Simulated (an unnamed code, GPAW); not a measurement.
**STM contrast on Ca/Ir(111)**

Aim: Tersoff-Hamann images of Ca/Ir(111) at several biases.

Main program and level: GPAW 26.7.0 and the unnamed code; unnamed-code plane waves; slab in vacuum with a dipole correction, relaxation; PAW set soft_1, in the first sound run; inputs show where later runs differ.

## (1) The structure

The cell holds 17 atoms: 16 Ir and 1 Ca. Cell: a = 5.431 Å, b = 5.431 Å, c = 23.587 Å, α = 90.0°, β = 90.0°, γ = 60.0°. Vacuum lies along c.

## (2) Relaxing the atoms

The atoms are relaxed first, since the surface dipole, and with it the work function, follows the positions of the outer layers. The lowest 8 atoms are held at bulk positions and keep their forces.

Input file input.yaml:

```yaml
crystal:
  lattice:
    - [5.4305800795, 0.0, 0.0]
    - [2.7152900398, 4.7030203061, 0.0]
    - [0.0, 0.0, 23.5872822208]
  atoms:
    - { symbol: Ir, position: [0.0, 0.0, 0.2967700956] }
    - { symbol: Ir, position: [0.1666666666, 0.1666666667, 0.3907624858] }
    - { symbol: Ir, position: [0.3333333334, 0.3333333334, 0.484754876] }
    - { symbol: Ir, position: [0.0, 0.0, 0.5787472661] }
    - { symbol: Ir, position: [0.0, 0.5, 0.2967700956] }
    - { symbol: Ir, position: [0.1666666667, 0.6666666667, 0.3907624858] }
    - { symbol: Ir, position: [0.3333333334, 0.8333333334, 0.484754876] }
    - { symbol: Ir, position: [0.0, 0.5, 0.5787472661] }
    - { symbol: Ir, position: [0.5, 0.0, 0.2967700956] }
    - { symbol: Ir, position: [0.6666666666, 0.1666666667, 0.3907624858] }
    - { symbol: Ir, position: [0.8333333334, 0.3333333334, 0.484754876] }
    - { symbol: Ir, position: [0.5, 0.0, 0.5787472661] }
    - { symbol: Ir, position: [0.5, 0.5, 0.2967700956] }
    - { symbol: Ir, position: [0.6666666666, 0.6666666667, 0.3907624858] }
    - { symbol: Ir, position: [0.8333333334, 0.8333333334, 0.484754876] }
    - { symbol: Ir, position: [0.5, 0.5, 0.5787472661] }
    - { symbol: Ca, position: [0.1666666667, 0.1666666667, 0.7032299044] }
kpoints:
  mp_grid: { grid: [7, 7, 1] }
hamiltonian:
  xc: pbe
  pseudopotentials: { kind: paw, paw: { folder: soft_1 } }
scf:
  occupations: { method: fermi_dirac, width: 0.1 }
efield:
  axis: 3
  dipole_correction: true
  ramp_width: 0.05
relax:
  f_tol: 0.02
  max_steps: 60
  constraints: [{ sites: [0, 1, 4, 5, 8, 9, 12, 13] }]
output:
  write_potential: true
  write_density: true
  volumetric_format: npy
```

Started as:

```console
> dft run input.yaml --threads 4 --pin off --max-ram 8192MiB --backend cpu --events-out ev --progress --plain --runs-dir out
```

Numbers of over 12 decimals in the logs are rounded to 6 here.

Output:

```text
Engine: dft, aarch64-unknown-linux-gnu
Pseudopotentials: kind: paw
Pseudopotential: Ir, paw, valence charge 17, recommended cutoff 420 eV (normal), soft_1/Ir.paw
Pseudopotential: Ca, paw, valence charge 10, recommended cutoff 420 eV (normal), soft_1/Ca.paw
Functional definition: PBE
  parameter kappa = 0.804
  parameter beta = 0.066725
  exchange = pbe_x(kappa = kappa, mu = beta*pi^2/3)
  correlation = pbe_c(beta = beta)
Crystal: 17 atoms, lattice volume = 602.422 Å³
Basis set: ecut = 420 eV, 11701 PW (Γ), exchange–correlation on 80×80×320 points (8 copies of the dense FFT grid, shifted against one another)
Bands: 170, of which v1, the nominal top of the filled ones, is band 141 counted from 1 (140 counted from 0)
Symmetry: 6 space group operations
Space group: P3m1 (ITA 156), of the structure as read, at distance tolerance 8.4e-5 Å
k-points: 8 of 49 (time reversal used)
Non-local potential: Ir, projectors of the file, l = 0: 3, l = 1: 2, l = 2: 2, l = 3: 1
Non-local potential: Ca, projectors of the file, l = 0: 3, l = 1: 2, l = 2: 2
PAW form: soft (Blöchl's): semilocal exchange-correlation on the pseudo side does not see the compensation charge
PAW one-centre angular grid: Ir, 590 points (default); XC on 64 Gauss nodes
PAW one-centre angular grid: Ca, 110 points (default); XC on 64 Gauss nodes
Initial density: superposition of atomic densities (neutral atoms: chi_scale 0, normalization atom)
Initial wavefunctions: pseudopotential atomic-orbital guess
Functional: x = pbe(κ = 0.804, μ = 0.219515), c = pbe(β = 0.066725)
SCF iter   1: F=—  HF=-192804.872269 eV  |F-HF|=—  |Δ(HF+E_count)|=         —  Δρ=3.00e-2  dr2=2.21e1  ethr=3.10e-3  p=-0.000 e·Å  D=-2.57e-7 V/Å  ΔV_dip=0.00 eV  dr2_dipole=5.57e0  V_vac-E_F(+/−)=6.54/6.54 eV  ⟨swp⟩=8.1  Hψ=6052  notcnv=0  defer=15
efield: sawtooth ramp at fractional position 0.9750 (placed from the atoms, in the widest stretch of the axis that holds none; the zero of the levels goes with the place), width 0.0500; the density the first Hamiltonian is built on has a dipole p = -0.000 e·Å; the dipole correction subtracts the counter field D = -2.57e-7 V/Å, which shifts the + side's vacuum level by +0.00 eV against the − side's; the planar-averaged density in the ramp window peaks in size at 3.1e-6 e/Å³
preconditioner: auto → LDOS  [metal: Δε(μ)=0.016 eV  Ē_g=6.942 eV  σ=0.100 eV  W_gap=0.04  n_scr=138 (ndim 8)  ℏωp=18.7 eV  f_vac=0.503  D(μ)=16.83/eV (n_scr^D=94)  β→1.0]
SCF iter   2: F=—  HF=-192908.785023 eV  |F-HF|=—  |Δ(HF+E_count)|=    1.04e2  Δρ=1.65e-1  dr2=7.42e3  ethr=3.10e-3  p=2.025 e·Å  D=6.08e-1 V/Å  ΔV_dip=-14.35 eV  dr2_dipole=8.17e3  V_vac-E_F(+/−)=-7.64/6.71 eV  ⟨swp⟩=25.1  Hψ=15586  notcnv=0  defer=32  recentre
SCF iter   3: F=—  HF=-192804.187360 eV  |F-HF|=—  |Δ(HF+E_count)|=    1.05e2  Δρ=2.56e-2  dr2=1.92e1  ethr=3.10e-3  p=0.007 e·Å  D=2.18e-3 V/Å  ΔV_dip=-0.05 eV  dr2_dipole=6.02e0  V_vac-E_F(+/−)=6.43/6.48 eV  ⟨swp⟩=14.5  Hψ=9452  notcnv=0  defer=1
SCF iter   4: F=—  HF=-192803.051684 eV  |F-HF|=—  |Δ(HF+E_count)|=    1.14e0  Δρ=1.99e-2  dr2=1.51e1  ethr=3.10e-3  p=-0.094 e·Å  D=-2.82e-2 V/Å  ΔV_dip=0.66 eV  dr2_dipole=5.95e0  V_vac-E_F(+/−)=6.99/6.36 eV  ⟨swp⟩=2.6  Hψ=1685  notcnv=0  defer=29
SCF iter   5: F=—  HF=-192801.627344 eV  |F-HF|=—  |Δ(HF+E_count)|=    1.42e0  Δρ=1.16e-2  dr2=9.67e0  ethr=3.10e-3  p=-0.080 e·Å  D=-2.40e-2 V/Å  ΔV_dip=0.57 eV  dr2_dipole=5.78e0  V_vac-E_F(+/−)=6.69/6.16 eV  ⟨swp⟩=5.4  Hψ=2864  notcnv=0  defer=30
SCF iter   6: F=—  HF=-192800.539701 eV  |F-HF|=—  |Δ(HF+E_count)|=    1.09e0  Δρ=3.92e-3  dr2=9.34e-1  ethr=3.10e-3  p=-0.168 e·Å  D=-5.04e-2 V/Å  ΔV_dip=1.19 eV  dr2_dipole=1.75e-2  V_vac-E_F(+/−)=6.87/5.79 eV  ⟨swp⟩=6.0  Hψ=2936  notcnv=0  defer=37
SCF iter   7: F=—  HF=-192800.444111 eV  |F-HF|=—  |Δ(HF+E_count)|=   9.56e-2  Δρ=3.34e-3  dr2=1.91e0  ethr=3.31e-4  p=-0.039 e·Å  D=-1.17e-2 V/Å  ΔV_dip=0.28 eV  dr2_dipole=1.95e0  V_vac-E_F(+/−)=5.94/5.74 eV  ⟨swp⟩=5.4  Hψ=2356  notcnv=0  defer=29  recentre
SCF iter   8: F=—  HF=-192800.332431 eV  |F-HF|=—  |Δ(HF+E_count)|=   1.12e-1  Δρ=1.76e-3  dr2=5.01e-1  ethr=3.31e-4  p=0.014 e·Å  D=4.28e-3 V/Å  ΔV_dip=-0.10 eV  dr2_dipole=5.74e-1  V_vac-E_F(+/−)=5.45/5.63 eV  ⟨swp⟩=5.2  Hψ=1979  notcnv=0  defer=26
SCF iter   9: F=—  HF=-192800.301238 eV  |F-HF|=—  |Δ(HF+E_count)|=   3.12e-2  Δρ=1.42e-3  dr2=3.97e-1  ethr=1.77e-4  p=0.059 e·Å  D=1.78e-2 V/Å  ΔV_dip=-0.42 eV  dr2_dipole=4.68e-1  V_vac-E_F(+/−)=5.12/5.61 eV  ⟨swp⟩=3.8  Hψ=1503  notcnv=0  defer=22
SCF iter  10: F=—  HF=-192800.237289 eV  |F-HF|=—  |Δ(HF+E_count)|=   6.39e-2  Δρ=1.36e-3  dr2=2.16e-1  ethr=1.41e-4  p=0.248 e·Å  D=7.46e-2 V/Å  ΔV_dip=-1.76 eV  dr2_dipole=2.42e-1  V_vac-E_F(+/−)=3.73/5.52 eV  ⟨swp⟩=5.1  Hψ=2159  notcnv=0  defer=23
SCF iter  11: F=—  HF=-192800.234860 eV  |F-HF|=—  |Δ(HF+E_count)|=   2.43e-3  Δρ=6.58e-4  dr2=5.20e-2  ethr=7.66e-5  p=0.361 e·Å  D=1.09e-1 V/Å  ΔV_dip=-2.56 eV  dr2_dipole=3.30e-2  V_vac-E_F(+/−)=2.92/5.49 eV  ⟨swp⟩=3.0  Hψ=1928  notcnv=0  defer=14
SCF iter  12: F=—  HF=-192800.235018 eV  |F-HF|=—  |Δ(HF+E_count)|=   1.57e-4  Δρ=4.41e-4  dr2=1.60e-2  ethr=1.84e-5  p=0.366 e·Å  D=1.10e-1 V/Å  ΔV_dip=-2.59 eV  dr2_dipole=1.22e-2  V_vac-E_F(+/−)=2.92/5.51 eV  ⟨swp⟩=2.1  Hψ=1676  notcnv=0  defer=14
SCF iter  13: F=—  HF=-192800.235009 eV  |F-HF|=—  |Δ(HF+E_count)|=   8.37e-6  Δρ=4.48e-4  dr2=1.89e-2  ethr=5.68e-6  p=0.359 e·Å  D=1.08e-1 V/Å  ΔV_dip=-2.55 eV  dr2_dipole=1.48e-2  V_vac-E_F(+/−)=2.97/5.52 eV  ⟨swp⟩=2.2  Hψ=1663  notcnv=0  defer=11
SCF iter  14: F=—  HF=-192800.234334 eV  |F-HF|=—  |Δ(HF+E_count)|=   6.75e-4  Δρ=6.28e-5  dr2=1.16e-4  ethr=5.68e-6  p=0.357 e·Å  D=1.07e-1 V/Å  ΔV_dip=-2.53 eV  dr2_dipole=4.05e-5  V_vac-E_F(+/−)=2.99/5.51 eV  ⟨swp⟩=1.2  Hψ=1370  notcnv=0  defer=11
SCF iter  15: F=—  HF=-192800.235089 eV  |F-HF|=—  |Δ(HF+E_count)|=   7.55e-4  Δρ=4.53e-5  dr2=1.87e-5  ethr=4.12e-8  p=0.358 e·Å  D=1.08e-1 V/Å  ΔV_dip=-2.54 eV  dr2_dipole=4.35e-6  V_vac-E_F(+/−)=2.98/5.51 eV  ⟨swp⟩=3.6  Hψ=3083  notcnv=0  defer=11
SCF iter  16: F=-192800.235084 eV  HF=-192800.235090 eV  |F-HF|=6.18e-6  |Δ(HF+E_count)|=   8.96e-7  Δρ=2.29e-5  dr2=7.79e-6  ethr=3.55e-9  p=0.358 e·Å  D=1.08e-1 V/Å  ΔV_dip=-2.54 eV  dr2_dipole=5.86e-7  V_vac-E_F(+/−)=2.98/5.51 eV  ⟨swp⟩=15.9  Hψ=14597  notcnv=0
[...]
preconditioner: auto → LDOS  [metal: Δε(μ)=0.016 eV  Ē_g=6.329 eV  σ=0.100 eV  W_gap=0.04  n_scr=138 (ndim 8)  ℏωp=18.7 eV  f_vac=0.530  D(μ)=19.59/eV (n_scr^D=138)  β→1.0]
SCF iter   2: F=—  HF=-192800.953358 eV  |F-HF|=—  |Δ(HF+E_count)|=   1.79e-5  Δρ=7.16e-5  dr2=7.68e-5  ethr=3.91e-7  p=0.477 e·Å  D=1.43e-1 V/Å  ΔV_dip=-3.38 eV  dr2_dipole=4.94e-8  V_vac-E_F(+/−)=2.13/5.51 eV  ⟨swp⟩=2.0  Hψ=1897  notcnv=0  defer=23
SCF iter   3: F=—  HF=-192800.954077 eV  |F-HF|=—  |Δ(HF+E_count)|=   7.19e-4  Δρ=5.97e-5  dr2=7.67e-5  ethr=2.72e-8  p=0.477 e·Å  D=1.43e-1 V/Å  ΔV_dip=-3.38 eV  dr2_dipole=1.45e-6  V_vac-E_F(+/−)=2.13/5.51 eV  ⟨swp⟩=3.0  Hψ=2990  notcnv=0  defer=23
SCF iter   4: F=—  HF=-192800.954059 eV  |F-HF|=—  |Δ(HF+E_count)|=   1.75e-5  Δρ=9.11e-6  dr2=2.11e-6  ethr=2.72e-8  p=0.477 e·Å  D=1.43e-1 V/Å  ΔV_dip=-3.38 eV  dr2_dipole=9.83e-7  V_vac-E_F(+/−)=2.13/5.51 eV  ⟨swp⟩=2.0  Hψ=1926  notcnv=0  defer=23
SCF iter   5: F=—  HF=-192800.954059 eV  |F-HF|=—  |Δ(HF+E_count)|=   2.17e-7  Δρ=3.36e-6  dr2=3.16e-7  ethr=7.48e-10  p=0.477 e·Å  D=1.43e-1 V/Å  ΔV_dip=-3.38 eV  dr2_dipole=1.75e-7  V_vac-E_F(+/−)=2.13/5.51 eV  ⟨swp⟩=2.8  Hψ=2345  notcnv=0  defer=23
SCF iter   6: F=—  HF=-192800.954059 eV  |F-HF|=—  |Δ(HF+E_count)|=   1.78e-9  Δρ=1.99e-6  dr2=1.16e-7  ethr=3.55e-11  p=0.477 e·Å  D=1.43e-1 V/Å  ΔV_dip=-3.38 eV  dr2_dipole=3.07e-8  V_vac-E_F(+/−)=2.13/5.51 eV  ⟨swp⟩=11.5  Hψ=10696  notcnv=0
SCF iter   7: F=-192800.954059 eV  HF=-192800.954059 eV  |F-HF|=1.15e-8  |Δ(HF+E_count)|=   1.43e-8  Δρ=5.97e-7  dr2=1.11e-8  ethr=3.55e-11  p=0.477 e·Å  D=1.43e-1 V/Å  ΔV_dip=-3.38 eV  dr2_dipole=2.87e-9  V_vac-E_F(+/−)=2.13/5.51 eV  ⟨swp⟩=10.8  Hψ=9735  notcnv=0
WARN: efield: at this solve's end the planar-averaged density reaches 2.15e-5 e/Å³ inside the ramp window [0.9326, 0.0674] (bound 1e-5 e/Å³); the window's nearer edge stands 5.41 Å from this solve's nearest atom along the axis. Its work functions, free energy, forces, stress, dipole, levels and responses can be off, and this figure does not tell by how much. A short vacuum, a low `basis.ecutwfc` or `basis.ecutrho_ratio` and negative occupations (`scf.occupations.method`) can put density there. See the manual's quickstart, § The vacuum guard
SCF 6 converged in 7 iterations: F = -192800.954059 eV  dr2 = 1.11e-8
relax step   6: F+E_penalty+E_count = -192800.95405896 eV  Δ(F+E_penalty+E_count) = -8.837e-5 eV  max|allowed force component| = 7.756e-3 eV/Å  Δτ_max = 0.0040 Å  (7 SCF iters, accepted)
NSCF: frozen V_eff on 8 k-points
the band table was solved once a step of the walk had ended and its energy, with any forces and stress, was formed, with the checks that follow a solve (5750 applications of the Hamiltonian). They found nothing against the state; the energy, forces and stress were not computed again (output.eigenvalues in the input reference)
WARN: The output density's exchange-correlation potential varies sharply where the density is thin. Do not read a vacuum level from v_tot or v_xc, or from such a field of the output density. On a cell that repeats whose density bears no net charge and no dipole along the vacuum's axis use v_es (v_loc + v_h of the components); under efield.dipole_correction with no amplitude use v_es + v_field, which holds any externa [...]
SCF converged after 7 iterations
Free energy (F): -192800.954059 eV
Harris-Foulkes:  -192800.954059 eV  (|F-HF|=1.15e-8)
Internal energy: -192800.317644 eV  (E = F + TS)
E sigma→0 (E₀):  -192800.635852 eV
Entropy (-TS):   -0.636415 eV (-37.436 meV/atom)
Fermi energy:    7.913668 eV
Dipole field:    D = 0.143300 V/Å  (p = 0.477072 e·Å, saw-weighted, corrected)
Work function:   Φ+ = 2.1286 eV   Φ− = 5.5090 eV
Levels:          The Fermi level and band energies are counted from a zero that moves with the ramp; work functions are not
Vacuum region:   at the solve's end the planar-averaged density reaches 2.15e-5 e/Å³ inside the ramp window [0.9326, 0.0674] (bound 1e-5 e/Å³)
--- Per-component energies (eV) ---
  E_band       = -6233.008248
  E_kinetic    = 8876.951362
  E_local      = -427849.839710  (includes V_loc(G=0)·N_el)
  E_nonlocal   = 3129.935069
  E_hartree    = 209185.706039
  E_xc         = -3801.705352
  E_vxc        = -4251.939245  (∫ρ·V_xc dr)
  E_paw        = -149107.427966  (= ΣΔE_a)
  E_vpaw       = -4560.447690  (= ΣTr[D̂ρ^β])
  E_aug_tail   = 0.005631  (compensation charges beyond the density's cutoff)
  E_efield     = 0.034182  (sawtooth field / dipole correction)
  E_vefield    = 50.993246  (∫n·V_field dr)
  E_ewald      = 166766.023101
  E_smearing   = -0.636415  (= −TS)
  E_closure    = -0.000000  (closes the sum)
  Σ components = -192800.954059   (vs F -192800.954059, Δ=0.00e0)
--- Forces (eV/Å), atoms counted from 1 ---
  atom   1  Ir     0.03055158     0.01763896     0.14857969
  atom   2  Ir     0.00000000     0.00000000     0.03062110
  atom   3  Ir     0.00316481     0.00182721     0.00130572
  atom   4  Ir    -0.00454947    -0.00262664    -0.00522356
  atom   5  Ir    -0.00000000    -0.03527793     0.14857969
  atom   6  Ir     0.10905638    -0.06296373    -0.22050645
  atom   7  Ir    -0.00000000    -0.00365441     0.00130572
  atom   8  Ir     0.00000000     0.00525328    -0.00522356
  atom   9  Ir    -0.03055158     0.01763896     0.14857969
  atom  10  Ir     0.00000000     0.12592746    -0.22050645
  atom  11  Ir    -0.00316481     0.00182721     0.00130572
  atom  12  Ir     0.00454947    -0.00262664    -0.00522356
  atom  13  Ir     0.00000000     0.00000000     0.19660719
  atom  14  Ir    -0.10905638    -0.06296373    -0.22050645
  atom  15  Ir    -0.00000000    -0.00000000     0.00775579
  atom  16  Ir    -0.00000000    -0.00000000    -0.00524415
  atom  17  Ca     0.00000000     0.00000000    -0.00237071
  max |Σ_I F_I| component: 1.65e-4 eV/Å
--- Band table (eV; the first three rows and the last of 8) ---
  k-point 0: bands = [... 137 lower, 8.4872, 8.4872, 8.5441, 8.6402, 8.6402, 8.8362, 8.8362, 8.9214, ... 25 higher]
  k-point 1: bands = [... 137 lower, 8.2104, 8.3384, 8.3472, 8.3951, 8.4518, 8.5784, 8.5957, 8.6303, ... 25 higher]
  k-point 2: bands = [... 137 lower, 7.6116, 7.6146, 7.7183, 7.9304, 7.9801, 8.0620, 8.1090, 8.1171, ... 25 higher]
  k-point 7: bands = [... 137 lower, 7.4268, 7.5941, 7.5998, 7.6317, 7.6550, 7.9374, 7.9517, 8.1085, ... 25 higher]
--- Relaxed structure (6 steps of the walk, 6 accepted, 0 SCFs on fresh bases) ---
  F+E_penalty+E_count = -192800.95405896 eV   max|allowed force component| = 7.756e-3 eV/Å
  atoms:
    - { symbol: Ir, position: [9.796085510733198e-18, 7.523137567612873e-18, 0.2967700956] }
    - { symbol: Ir, position: [0.166667, 0.166667, 0.3907624858] }
    - { symbol: Ir, position: [0.333501, 0.333501, 0.485766] }
    - { symbol: Ir, position: [-0.0032025, -0.0032025, 0.579181] }
    - { symbol: Ir, position: [0.0, 0.5, 0.2967700956] }
    - { symbol: Ir, position: [0.166667, 0.666667, 0.3907624858] }
    - { symbol: Ir, position: [0.333501, 0.832998, 0.485766] }
    - { symbol: Ir, position: [-0.0032025, 0.506405, 0.579181] }
    - { symbol: Ir, position: [0.500000, 7.523137567612873e-18, 0.2967700956] }
    - { symbol: Ir, position: [0.66666666665, 0.166667, 0.3907624858] }
    - { symbol: Ir, position: [0.832998, 0.333501, 0.485766] }
    - { symbol: Ir, position: [0.506405, -0.0032025, 0.579181] }
    - { symbol: Ir, position: [0.500000, 0.5, 0.2967700956] }
    - { symbol: Ir, position: [0.66666666665, 0.666667, 0.3907624858] }
    - { symbol: Ir, position: [0.833333, 0.833333, 0.482619] }
    - { symbol: Ir, position: [0.500000, 0.5, 0.581435] }
    - { symbol: Ca, position: [0.166667, 0.166667, 0.678025] }
```

Wall time 2.7 min (4 threads of Arm Neoverse V2, shared host); peak memory 2.3 GiB.

Relaxation path:

```
step  energy less that of the first step (eV)  largest force component (eV/Å)
   1                                   0.0000                          1.7206
   2                                  -0.3558                          1.5211
   3                                  -0.6199                          0.8736
   4                                  -0.7136                          0.1824
   5                                  -0.7189                          0.0351
   6                                  -0.7190                          0.0078
```

The run keeps the 6 symmetry operations that it works with, so distortions that break them were not tested.

The atoms that moved most (Å):

```
atom      dx      dy      dz  length
Ca17   0.000   0.000  -0.595   0.595
Ir16   0.000   0.000   0.063   0.063
Ir15   0.000   0.000  -0.050   0.050
Ir12   0.026  -0.015   0.010   0.032
 Ir4  -0.026  -0.015   0.010   0.032
 Ir8   0.000   0.030   0.010   0.032
Ir11  -0.001   0.001   0.024   0.024
 Ir7   0.000  -0.002   0.024   0.024
```

This step gave:

| Quantity | Value |
| --- | --- |
| free energy | -192800.9541 eV |
| smearing term TS | 0.6364 eV |
| symmetry operations | 6 |
| upper work function | 2.129 eV |
| lower work function | 5.509 eV |
| dipole along the normal | 0.4771 e·Å |
| dipole field | 0.1433 V/Å |
| vacuum level above | 10.04 eV |
| vacuum level below | 13.42 eV |

Table of electrostatic potential energy of an electron (with the applied field's), less the Fermi level, planar mean by z:

z (Å), electrostatic potential energy of an electron (with the applied field's), less the Fermi level, planar mean (eV) and a bar from the least value:
```
      0.0        3.8 ############################
      0.5        5.3 ##############################
      1.0        5.5 ##############################
      1.5        5.5 ##############################
      2.0        5.5 ##############################
      2.5        5.5 ##############################
      3.0        5.5 ##############################
      3.5        5.5 ##############################
      4.0        5.5 ##############################
      4.5        5.4 ##############################
      5.0        5.2 ##############################
      5.5        4.1 #############################
      6.0       -0.1 #########################
      6.5      -15.3 ##########
      7.0      -25.0 
      7.5      -15.6 ##########
      8.0       -2.3 ######################
      8.5       -8.8 ################
      9.0      -23.7 ##
      9.5      -22.2 ###
     10.0       -6.7 ##################
     10.5       -3.4 #####################
     11.0      -18.0 #######
     11.5      -25.5 
     12.0      -14.0 ###########
     12.5       -2.0 #######################
     13.0       -9.6 ###############
     13.5      -23.8 ##
     14.0      -20.7 #####
     14.5       -4.4 ####################
     15.0        1.6 ##########################
     15.5       -0.5 ########################
     16.0       -3.3 #####################
     16.5       -1.8 #######################
     17.0        0.3 #########################
     17.5        1.1 ##########################
     18.0        1.6 ##########################
     18.5        1.9 ##########################
     19.0        2.0 ###########################
     19.5        2.1 ###########################
     20.0        2.1 ###########################
     20.5        2.1 ###########################
     21.0        2.1 ###########################
     21.5        2.1 ###########################
     22.0        2.1 ###########################
     22.5        2.1 ###########################
     23.0        2.1 ###########################
```

The valence density, planar mean oscillates, so the rows of the table below give means over windows of 2.21 Å about each position, cut where the curve ends. Its maxima inside the range that stand out by 2 % of the span (Å: e/Å³): 6.9: 2.20, 9.3: 2.22, 11.5: 2.22, 13.7: 2.22, 15.9: 0.329. Its minima: 8.1: 0.383, 10.3: 0.379, 12.5: 0.372, 15.2: 0.129.

Valence density, planar mean against z; means over each step:

z (Å), valence density, planar mean (e/Å³) and a bar:
```
     1.10       0.00 
     3.31       0.00 
     5.53       0.27 #######
     7.73       1.20 ##############################
     9.95       1.20 ##############################
    12.16       1.19 ##############################
    14.37       1.00 #########################
    16.57       0.15 ####
    18.79       0.00 
    21.00       0.00
```

The relaxation lowered the energy of the cell by 0.719 eV.

(Continued in part 2 of 3.)

[Logs are printed without paths, hosts, clocks, repeated set-up lines and the standing remarks that a program may print on its own settings, such as how far it seeks lower states.]

[Hosts, paths, dates, database ids (printed as entryN), source tags and the programs' standing remarks are cut or masked in the printed files.]
